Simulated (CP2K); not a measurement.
Two runs for the O K edge of beta-propiolactone. Run A: CP2K XAS_TDP, all-electron GAPW, PBEh(45%), aug-cc-pVDZ, TDA, no relativity. Run B differs in one setting.

First lines with a strength over 0.0015. A:

| atom | energy (eV) | states | strength, one atom |
| --- | --- | --- | --- |
| O1 (bonded to C) | 527.66 | 1 | 0.0400 |
|  | 532.13 | 1 | 0.0047 |
|  | 532.25 | 1 | 0.0030 |
|  | 533.38 | 1 | 0.0035 |
|  | 533.66 | 1 | 0.0020 |
| O5 (bonded to 2 C) | 530.59 | 1 | 0.0192 |
|  | 531.20 | 1 | 0.0407 |
|  | 532.53 | 1 | 0.0017 |
|  | 533.89 | 1 | 0.0099 |
|  | 534.18 | 1 | 0.0133 |

B:

| atom | energy (eV) | states | strength, one atom |
| --- | --- | --- | --- |
| O1 (bonded to C) | 532.60 | 1 | 0.0396 |
|  | 537.07 | 1 | 0.0047 |
|  | 537.19 | 1 | 0.0030 |
|  | 538.32 | 1 | 0.0035 |
|  | 538.60 | 1 | 0.0020 |
| O5 (bonded to 2 C) | 534.94 | 1 | 0.0191 |
|  | 535.55 | 1 | 0.0404 |
|  | 536.87 | 1 | 0.0016 |
|  | 538.24 | 1 | 0.0098 |
|  | 538.53 | 1 | 0.0132 |

Which was it: the functional, the basis, GW2X switched on, scalar relativity switched on?

GW2X switched on. GW2X shifts an atom's lines together and keeps their spacings. Against PBEh(45%) in aug-cc-pVDZ, the leading lines move by +4.94 eV (O1, to 532.60) and +4.35 eV (O5, to 534.94).

Wall times of the underlying runs (CP2K, core-level spectrum, PBEh(45%), all-electron, C3H4O2, 9 atoms, basis aug-cc-pVDZ): 2 runs, 12 to 31 s each, on 4 threads of Arm Neoverse V1, shared host.

[Hosts, paths, dates, database ids (printed as entryN), source tags and the programs' standing remarks are cut or masked in the printed files.]
